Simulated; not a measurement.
## Simulated STM of Mo(310)

What would an STM show on Mo(310) at several biases?

Method: plane-wave DFT, LDA, built-in PAW, in the first sound run; inputs show where later runs differ.

## (1) The starting structure

The cell holds 10 atoms: 10 Mo. Its edges and angles: a = 3.150 Å, b = 5.224 Å, c = 25.965 Å, α = 90.0°, β = 90.0°, γ = 107.5°. Vacuum lies along c.

## (2) Relaxation

The structure is relaxed first, because levels and dipoles at a surface follow the positions of the outer atoms.

The input, input.yaml:

```yaml
crystal:
  lattice:
    - [3.15, 0.0, 0.0]
    - [-1.575, 4.98058731, 0.0]
    - [0.0, 0.0, 25.9650571666]
  atoms:
    - { symbol: Mo, position: [0.9, 0.8, 0.3273630382] }
    - { symbol: Mo, position: [0.2, 0.4, 0.3657268075] }
    - { symbol: Mo, position: [0.5, 0.0, 0.4040905768] }
    - { symbol: Mo, position: [0.8, 0.6, 0.4424543461] }
    - { symbol: Mo, position: [0.1, 0.2, 0.4808181154] }
    - { symbol: Mo, position: [0.4, 0.8, 0.5191818846] }
    - { symbol: Mo, position: [0.7, 0.4, 0.5575456539] }
    - { symbol: Mo, position: [0.0, 0.0, 0.5959094232] }
    - { symbol: Mo, position: [0.3, 0.6, 0.6342731925] }
    - { symbol: Mo, position: [0.6, 0.2, 0.6726369618] }
kpoints:
  mp_grid: { grid: [9, 6, 1] }
hamiltonian:
  xc: lda
scf:
  occupations: { method: fermi_dirac, width: 0.1 }
  convergence: { dr2_threshold: 1.0e-08 }
efield:
  axis: 3
  dipole_correction: true
  ramp_position: 0.97
  ramp_width: 0.06
relax:
  f_tol: 0.015
  max_steps: 90
  constraints: [{ sites: [0, 1, 2] }]
output:
  write_potential: true
  write_density: true
  volumetric_format: npy
```

On the command line:

```sh
$ dft run input.yaml --threads 4 --pin off --max-ram 6144MiB --backend cpu --events-out ev --progress --plain --runs-dir out
```

Numbers of over 12 decimals in the logs are rounded to 6 here.

Output:

```text
Warning: crystal.symmetry: narrowed to the stabiliser of the k-point mesh — unitary ops 2 → 1; excluded 1 operation that carries a point of the 9×6×1 mesh (shift [0, 0, 0]) off the mesh (the run samples exactly the mesh kpoints.mp_grid names, as under crystal.symmetry.detect: false, and its converged state has the mesh's symmetry, not the crystal's; ε∞, the Born charges and the force constants of a linear response (`dielectric:` by the response, `phonons.method: dfpt`) are averaged over those of the crystal's operations that the state keeps within a tolerance, where `mesh_tensors`, `unaveraged_element` or `gamma_mean_max_change_ev_ang2` stands beside them; [rest of the remark cut]
Engine: dft, aarch64-unknown-linux-gnu
Pseudopotentials: kind: paw
Pseudopotential: Mo, paw, valence charge 14, recommended cutoff 420 eV (normal), Mo.paw
Functional definition: SPW92
  exchange = slater_x
  correlation = pw_c
Crystal: 10 atoms, lattice volume = 407.362 Å³
Basis set: ecut = 420 eV, 7999 PW (Γ)
Bands: 84, of which v1, the nominal top of the filled ones, is band 70 counted from 1 (69 counted from 0)
Symmetry: 1 space group operations
k-points: 28 of 54 (time reversal used)
Non-local potential: Mo, projectors of the file, l = 0: 3, l = 1: 2, l = 2: 2, l = 3: 1
PAW form: soft (Blöchl's): semilocal exchange-correlation on the pseudo side does not see the compensation charge
PAW frozen core: Mo, regenerated for the run's functional, and the local potential with it (the file was generated under x = pbe(κ = 0.804, μ = 0.219515), c = pbe(β = 0.066725))
PAW one-centre angular grid: Mo, 590 points (default); XC on 64 Gauss nodes
Initial density: superposition of atomic densities (neutral atoms: chi_scale 0, normalization atom), corrected by the library's trained network
Initial wavefunctions: pseudopotential atomic-orbital guess
Functional: x = slater, c = lda
SCF iter   1: F=—  HF=-48420.716570 eV  |F-HF|=—  |Δ(HF+E_count)|=         —  Δρ=6.82e-3  dr2=8.84e-1  ethr=1.77e-3  p=-0.000 e·Å  D=-4.49e-14 V/Å  ΔV_dip=0.00 eV  dr2_dipole=3.28e-10  V_vac-E_F(+/−)=4.10/4.10 eV  ⟨swp⟩=9.1  Hψ=11579  notcnv=0
efield: sawtooth ramp at fractional position 0.9700 (set: `efield.ramp_position`, or a place that a band, a saddle search or an elastic batch's reference lends), width 0.0600; the density the first Hamiltonian is built on has a dipole p = -0.000 e·Å; the dipole correction subtracts the counter field D = -4.49e-14 V/Å, which shifts the + side's vacuum level by +0.00 eV against the − side's; the planar-averaged density in the ramp window peaks in size at 1.0e-5 e/Å³
preconditioner: auto → LDOS  [metal: Δε(μ)=0.010 eV  Ē_g=3.649 eV  σ=0.100 eV  W_gap=0.02  n_scr=76 (ndim 8)  ℏωp=14.3 eV  f_vac=0.534  D(μ)=9.22/eV (n_scr^D=42)  β→1.0]
SCF iter   2: F=—  HF=-48420.696978 eV  |F-HF|=—  |Δ(HF+E_count)|=   1.96e-2  Δρ=2.69e-3  dr2=8.59e-2  ethr=6.31e-4  p=-0.000 e·Å  D=-1.80e-6 V/Å  ΔV_dip=0.00 eV  dr2_dipole=4.30e-9  V_vac-E_F(+/−)=4.13/4.13 eV  ⟨swp⟩=1.3  Hψ=2726  notcnv=0
SCF iter   3: F=—  HF=-48420.691114 eV  |F-HF|=—  |Δ(HF+E_count)|=   5.86e-3  Δρ=1.01e-3  dr2=9.96e-3  ethr=6.14e-5  p=-0.000 e·Å  D=-7.15e-7 V/Å  ΔV_dip=0.00 eV  dr2_dipole=2.29e-11  V_vac-E_F(+/−)=4.14/4.14 eV  ⟨swp⟩=2.0  Hψ=3145  notcnv=0
SCF iter   4: F=—  HF=-48420.690186 eV  |F-HF|=—  |Δ(HF+E_count)|=   9.28e-4  Δρ=1.88e-4  dr2=3.87e-4  ethr=7.12e-6  p=-0.000 e·Å  D=-5.11e-7 V/Å  ΔV_dip=0.00 eV  dr2_dipole=2.57e-13  V_vac-E_F(+/−)=4.15/4.15 eV  ⟨swp⟩=2.2  Hψ=3287  notcnv=0
SCF iter   5: F=—  HF=-48420.690161 eV  |F-HF|=—  |Δ(HF+E_count)|=   2.52e-5  Δρ=6.52e-5  dr2=4.26e-5  ethr=2.76e-7  p=-0.000 e·Å  D=-2.68e-7 V/Å  ΔV_dip=0.00 eV  dr2_dipole=2.45e-13  V_vac-E_F(+/−)=4.15/4.15 eV  ⟨swp⟩=3.0  Hψ=3773  notcnv=0
SCF iter   6: F=—  HF=-48420.690159 eV  |F-HF|=—  |Δ(HF+E_count)|=   1.18e-6  Δρ=2.54e-5  dr2=5.44e-6  ethr=3.04e-8  p=-0.000 e·Å  D=-9.98e-8 V/Å  ΔV_dip=0.00 eV  dr2_dipole=6.46e-15  V_vac-E_F(+/−)=4.16/4.16 eV  ⟨swp⟩=2.1  Hψ=3246  notcnv=0
SCF iter   7: F=—  HF=-48420.690316 eV  |F-HF|=—  |Δ(HF+E_count)|=   1.56e-4  Δρ=8.48e-6  dr2=9.75e-7  ethr=3.89e-9  p=-0.000 e·Å  D=-3.45e-8 V/Å  ΔV_dip=0.00 eV  dr2_dipole=3.63e-13  V_vac-E_F(+/−)=4.16/4.16 eV  ⟨swp⟩=3.3  Hψ=4986  notcnv=0
SCF iter   8: F=—  HF=-48420.690316 eV  |F-HF|=—  |Δ(HF+E_count)|=   2.80e-8  Δρ=3.10e-6  dr2=7.94e-8  ethr=6.96e-10  p=-0.000 e·Å  D=-8.11e-9 V/Å  ΔV_dip=0.00 eV  dr2_dipole=2.61e-14  V_vac-E_F(+/−)=4.16/4.16 eV  ⟨swp⟩=2.6  Hψ=4262  notcnv=0
SCF iter   9: F=—  HF=-48420.690316 eV  |F-HF|=—  |Δ(HF+E_count)|=   3.14e-8  Δρ=1.27e-6  dr2=1.70e-8  ethr=7.14e-12  p=-0.000 e·Å  D=-2.62e-9 V/Å  ΔV_dip=0.00 eV  dr2_dipole=2.25e-15  V_vac-E_F(+/−)=4.16/4.16 eV  ⟨swp⟩=10.8  Hψ=17811  notcnv=0
SCF iter  10: F=-48420.690316 eV  HF=-48420.690316 eV  |F-HF|=3.57e-10  |Δ(HF+E_count)|=   2.26e-9  Δρ=4.75e-7  dr2=1.88e-9  ethr=7.14e-12  p=0.000 e·Å  D=6.46e-10 V/Å  ΔV_dip=-0.00 eV  dr2_dipole=1.79e-15  V_vac-E_F(+/−)=4.16/4.16 eV  ⟨swp⟩=9.8  Hψ=15160  notcnv=0
SCF 1 converged in 10 iterations: F = -48420.690316 eV  dr2 = 1.88e-9
  greatest PAW one-centre occupation: 0.999 electrons in one spin orbital (limit 2), on the Mo atom at site 2 (counted from 0), in its partial waves of l = 0
relax step   1: F+E_penalty+E_count = -48420.69031593 eV  Δ(F+E_penalty+E_count) = +0.000e0 eV  max|allowed force component| = 2.676e0 eV/Å  Δτ_max = 0.0000 Å  (10 SCF iters, accepted)
Initial density: handed on by an earlier stage of this run
Initial wavefunctions: those handed on with the density
iter 1 solved again at ethr=3.72e-4 eV; its pass at ethr=3.10e-3 eV (dr2=5.21e-1 eV) is discarded
SCF iter   1: F=—  HF=-48421.168362 eV  |F-HF|=—  |Δ(HF+E_count)|=         —  Δρ=9.07e-3  dr2=5.28e-1  ethr=3.72e-4  p=-0.000 e·Å  D=-7.54e-8 V/Å  ΔV_dip=0.00 eV  dr2_dipole=4.82e-3  V_vac-E_F(+/−)=4.17/4.17 eV  ⟨swp⟩=1.9  Hψ=8007  notcnv=0
efield: sawtooth ramp at fractional position 0.9700 (set: `efield.ramp_position`, or a place that a band, a saddle search or an elastic batch's reference lends), width 0.0600; the density the first Hamiltonian is built on has a dipole p = -0.000 e·Å; the dipole correction subtracts the counter field D = -7.54e-8 V/Å, which shifts the + side's vacuum level by +0.00 eV against the − side's; the planar-averaged density in the ramp window peaks in size at 1.4e-6 e/Å³
preconditioner: auto → LDOS  [metal: Δε(μ)=0.013 eV  Ē_g=3.743 eV  σ=0.100 eV  W_gap=0.03  n_scr=76 (ndim 8)  ℏωp=14.3 eV  f_vac=0.541  D(μ)=8.74/eV (n_scr^D=42)  β→1.0]
[...]
SCF iter  10: F=-48421.274497 eV  HF=-48421.274497 eV  |F-HF|=2.23e-9  |Δ(HF+E_count)|=   4.58e-9  Δρ=1.12e-6  dr2=8.29e-9  ethr=7.14e-12  p=-0.005 e·Å  D=-2.26e-3 V/Å  ΔV_dip=0.06 eV  dr2_dipole=4.81e-10  V_vac-E_F(+/−)=4.22/4.17 eV  ⟨swp⟩=10.9  Hψ=18221  notcnv=0
SCF 3 converged in 10 iterations: F = -48421.274497 eV  dr2 = 8.29e-9
relax step   3: F+E_penalty+E_count = -48421.27449675 eV  Δ(F+E_penalty+E_count) = -1.660e-1 eV  max|allowed force component| = 3.475e-1 eV/Å  Δτ_max = 0.1947 Å  (10 SCF iters, accepted)
[...]
relax step   4: F+E_penalty+E_count = -48421.29495468 eV  Δ(F+E_penalty+E_count) = -2.046e-2 eV  max|allowed force component| = 1.421e-1 eV/Å  Δτ_max = 0.0631 Å  (9 SCF iters, accepted)
[...]
relax step   5: F+E_penalty+E_count = -48421.29722297 eV  Δ(F+E_penalty+E_count) = -2.268e-3 eV  max|allowed force component| = 8.077e-2 eV/Å  Δτ_max = 0.0167 Å  (8 SCF iters, accepted)
[...]
relax step   6: F+E_penalty+E_count = -48421.29776676 eV  Δ(F+E_penalty+E_count) = -5.438e-4 eV  max|allowed force component| = 3.570e-2 eV/Å  Δτ_max = 0.0159 Å  (7 SCF iters, accepted)
SCF iter   1: F=—  HF=-48421.297740 eV  |F-HF|=—  |Δ(HF+E_count)|=         —  Δρ=2.95e-4  dr2=4.77e-4  ethr=2.90e-6  p=-0.009 e·Å  D=-4.01e-3 V/Å  ΔV_dip=0.10 eV  dr2_dipole=1.70e-5  V_vac-E_F(+/−)=4.27/4.16 eV  ⟨swp⟩=2.0  Hψ=3837  notcnv=0
efield: sawtooth ramp at fractional position 0.9700 (set: `efield.ramp_position`, or a place that a band, a saddle search or an elastic batch's reference lends), width 0.0600; the density the first Hamiltonian is built on has a dipole p = -0.009 e·Å; the dipole correction subtracts the counter field D = -4.01e-3 V/Å, which shifts the + side's vacuum level by +0.10 eV against the − side's; the planar-averaged density in the ramp window peaks in size at 7.3e-7 e/Å³
preconditioner: auto → LDOS  [metal: Δε(μ)=0.027 eV  Ē_g=3.854 eV  σ=0.100 eV  W_gap=0.07  n_scr=76 (ndim 8)  ℏωp=14.3 eV  f_vac=0.549  D(μ)=8.29/eV (n_scr^D=36)  β→1.0]
SCF iter   2: F=—  HF=-48421.297694 eV  |F-HF|=—  |Δ(HF+E_count)|=   4.65e-5  Δρ=1.48e-4  dr2=2.15e-4  ethr=3.40e-7  p=-0.009 e·Å  D=-3.90e-3 V/Å  ΔV_dip=0.10 eV  dr2_dipole=3.03e-7  V_vac-E_F(+/−)=4.26/4.16 eV  ⟨swp⟩=2.0  Hψ=3609  notcnv=0
SCF iter   3: F=—  HF=-48421.297681 eV  |F-HF|=—  |Δ(HF+E_count)|=   1.24e-5  Δρ=5.19e-5  dr2=2.66e-5  ethr=1.53e-7  p=-0.009 e·Å  D=-3.87e-3 V/Å  ΔV_dip=0.10 eV  dr2_dipole=1.00e-7  V_vac-E_F(+/−)=4.26/4.16 eV  ⟨swp⟩=2.0  Hψ=3317  notcnv=0
SCF iter   4: F=—  HF=-48421.297678 eV  |F-HF|=—  |Δ(HF+E_count)|=   2.76e-6  Δρ=8.75e-6  dr2=6.39e-7  ethr=1.90e-8  p=-0.009 e·Å  D=-3.85e-3 V/Å  ΔV_dip=0.10 eV  dr2_dipole=2.11e-8  V_vac-E_F(+/−)=4.26/4.16 eV  ⟨swp⟩=3.3  Hψ=4218  notcnv=0
SCF iter   5: F=—  HF=-48421.297835 eV  |F-HF|=—  |Δ(HF+E_count)|=   1.57e-4  Δρ=3.01e-6  dr2=6.65e-8  ethr=4.56e-10  p=-0.009 e·Å  D=-3.84e-3 V/Å  ΔV_dip=0.10 eV  dr2_dipole=4.55e-9  V_vac-E_F(+/−)=4.26/4.16 eV  ⟨swp⟩=2.8  Hψ=4755  notcnv=0
SCF iter   6: F=—  HF=-48421.297835 eV  |F-HF|=—  |Δ(HF+E_count)|=   2.54e-8  Δρ=1.37e-6  dr2=1.72e-8  ethr=7.14e-12  p=-0.009 e·Å  D=-3.83e-3 V/Å  ΔV_dip=0.10 eV  dr2_dipole=2.30e-10  V_vac-E_F(+/−)=4.26/4.16 eV  ⟨swp⟩=11.0  Hψ=17872  notcnv=0
SCF iter   7: F=-48421.297835 eV  HF=-48421.297835 eV  |F-HF|=1.31e-10  |Δ(HF+E_count)|=   1.00e-9  Δρ=4.36e-7  dr2=1.20e-9  ethr=7.14e-12  p=-0.009 e·Å  D=-3.82e-3 V/Å  ΔV_dip=0.10 eV  dr2_dipole=1.25e-10  V_vac-E_F(+/−)=4.26/4.16 eV  ⟨swp⟩=10.0  Hψ=15882  notcnv=0
SCF 7 converged in 7 iterations: F = -48421.297835 eV  dr2 = 1.20e-9
relax step   7: F+E_penalty+E_count = -48421.29783542 eV  Δ(F+E_penalty+E_count) = -6.866e-5 eV  max|allowed force component| = 7.619e-3 eV/Å  Δτ_max = 0.0044 Å  (7 SCF iters, accepted)
NSCF: frozen V_eff on 28 k-points
the band table was solved once a step of the walk had ended and its energy, with any forces and stress, was formed, with the checks that follow a solve (10403 applications of the Hamiltonian). They found nothing against the state; the energy, forces and stress were not computed again (output.eigenvalues in the input reference)
WARN: The output density's exchange-correlation potential varies sharply where the density is thin. Do not read a vacuum level from v_tot or v_xc, or from such a field of the output density. On a cell that repeats whose density bears no net charge and no dipole along the vacuum's axis use v_es (v_loc + v_h of the components); under efield.dipole_correction with no amplitude use v_es + v_field, which holds any externa [...]
SCF converged after 7 iterations
Free energy (F): -48421.297835 eV
Harris-Foulkes:  -48421.297835 eV  (|F-HF|=1.31e-10)
Internal energy: -48421.020013 eV  (E = F + TS)
E sigma→0 (E₀):  -48421.158924 eV
Entropy (-TS):   -0.277822 eV (-27.782 meV/atom)
Fermi energy:    5.433934 eV
Dipole field:    D = -0.003809 V/Å  (p = -0.008575 e·Å, saw-weighted, corrected)
Work function:   Φ+ = 4.2622 eV   Φ− = 4.1633 eV
Levels:          The Fermi level and band energies are counted from a zero that moves with the ramp; work functions are not
--- Per-component energies (eV) ---
  E_band       = -2714.439856
  E_kinetic    = 4409.836716
  E_local      = -201439.981622  (includes V_loc(G=0)·N_el)
  E_nonlocal   = 1485.565712
  E_hartree    = 98292.562983
  E_xc         = -1817.184887
  E_vxc        = -2277.435080  (∫ρ·V_xc dr)
  E_paw        = -30896.231224  (= ΣΔE_a)
  E_vpaw       = -1477.482503  (= ΣTr[D̂ρ^β])
  E_aug_tail   = 0.000301  (compensation charges beyond the density's cutoff)
  E_efield     = 0.000016  (sawtooth field / dipole correction)
  E_vefield    = -0.063510  (∫n·V_field dr)
  E_ewald      = 81539.683829
  E_core_change = 4.728162  (= ΣΔE_core)
  E_smearing   = -0.277822  (= −TS)
  E_closure    = -0.000000  (closes the sum)
  Σ components = -48421.297835   (vs F -48421.297835, Δ=0.00e0)
--- Forces (eV/Å), atoms counted from 1 ---
  atom   1  Mo    -0.00800792    -0.43293781     2.37709818
  atom   2  Mo     0.00675445     0.62192387    -0.64095212
  atom   3  Mo     0.00123972    -0.18955477    -1.73575060
  atom   4  Mo     0.00015654    -0.00096635     0.00039043
  atom   5  Mo    -0.00010477    -0.00034921     0.00061426
  atom   6  Mo     0.00008671     0.00044672    -0.00241509
  atom   7  Mo    -0.00030518    -0.00078222     0.00307520
  atom   8  Mo     0.00005708     0.00257256     0.00193878
  atom   9  Mo     0.00018551    -0.00135295     0.00351202
  atom  10  Mo    -0.00006151     0.00098296    -0.00761911
  max |Σ_I F_I| component: 1.08e-4 eV/Å
--- Band table (eV; the first three rows and the last of 28) ---
  k-point 0: bands = [... 66 lower, 4.4889, 4.8383, 5.0924, 5.1922, 5.2207, 5.4259, 5.5831, 5.7141, ... 10 higher]
  k-point 1: bands = [... 66 lower, 4.6542, 4.8010, 4.9034, 5.0967, 5.4141, 5.4545, 5.6425, 5.7391, ... 10 higher]
  k-point 2: bands = [... 66 lower, 4.8297, 4.8920, 5.2071, 5.3433, 5.3876, 5.7846, 5.9518, 5.9800, ... 10 higher]
  k-point 27: bands = [... 66 lower, 4.6834, 5.1785, 5.3988, 5.5907, 5.8165, 6.0346, 6.1623, 6.3895, ... 10 higher]
--- Relaxed structure (7 steps of the walk, 7 accepted, 0 SCFs on fresh bases) ---
  F+E_penalty+E_count = -48421.29783542 eV   max|allowed force component| = 7.619e-3 eV/Å
  atoms:
    - { symbol: Mo, position: [0.9, 0.8, 0.327363] }
    - { symbol: Mo, position: [0.2, 0.4, 0.3657268075] }
    - { symbol: Mo, position: [0.5, 0.0, 0.4040905768] }
    - { symbol: Mo, position: [0.798141, 0.596218, 0.438296] }
    - { symbol: Mo, position: [0.097111, 0.194155, 0.477509] }
    - { symbol: Mo, position: [0.398470, 0.795985, 0.515585] }
    - { symbol: Mo, position: [0.699467, 0.398679, 0.550977] }
    - { symbol: Mo, position: [-0.00374354, -0.00777595, 0.591044] }
    - { symbol: Mo, position: [0.293365, 0.586266, 0.627565] }
    - { symbol: Mo, position: [0.608591, 0.217329, 0.655953] }
```

The job ended after 3.6 min (4 threads of Arm Neoverse V1, shared host; peak memory 1.3 GiB; 14 min of CPU time).

Step by step:

| step | energy less that of the first step (eV) | largest force component (eV/Å) |
| --- | --- | --- |
| 1 | 0.0000 | 2.6755 |
| 2 | -0.4182 | 0.8125 |
| 3 | -0.5842 | 0.3475 |
| 4 | -0.6046 | 0.1421 |
| 5 | -0.6069 | 0.0808 |
| 6 | -0.6075 | 0.0357 |
| 7 | -0.6075 | 0.0076 |

The atoms that moved most (Å):

| atom | dx | dy | dz | length |
| --- | --- | --- | --- | --- |
| Mo10 | 0.000 | 0.086 | -0.433 | 0.442 |
| Mo9 | 0.001 | -0.068 | -0.174 | 0.187 |
| Mo7 | 0.000 | -0.007 | -0.171 | 0.171 |
| Mo8 | 0.000 | -0.039 | -0.126 | 0.132 |
| Mo4 | 0.000 | -0.019 | -0.108 | 0.110 |
| Mo6 | 0.002 | -0.020 | -0.093 | 0.096 |
| Mo5 | 0.000 | -0.029 | -0.086 | 0.091 |

Numbers from this step:

* energy at zero smearing: -48421.1589 eV
* work function, upper face: 4.262 eV
* work function, lower face: 4.163 eV
* dipole along the normal: -0.008575 e·Å
* step between the vacuum levels: 0.09890 eV

The relaxation took 7 steps and lowered the energy by 0.61 eV; the largest force on the free atoms ends at 0.0076 eV/Å.

The work function of the upper face is 4.26 eV.

(Part 1 of 3 ends here.)

[Logs are printed without paths, hosts, clocks, repeated set-up lines and the standing remarks that a program may print on its own settings, such as how far it seeks lower states.]

[Hosts, paths, dates, database ids (printed as entryN), source tags and the programs' standing remarks are cut or masked in the printed files.]
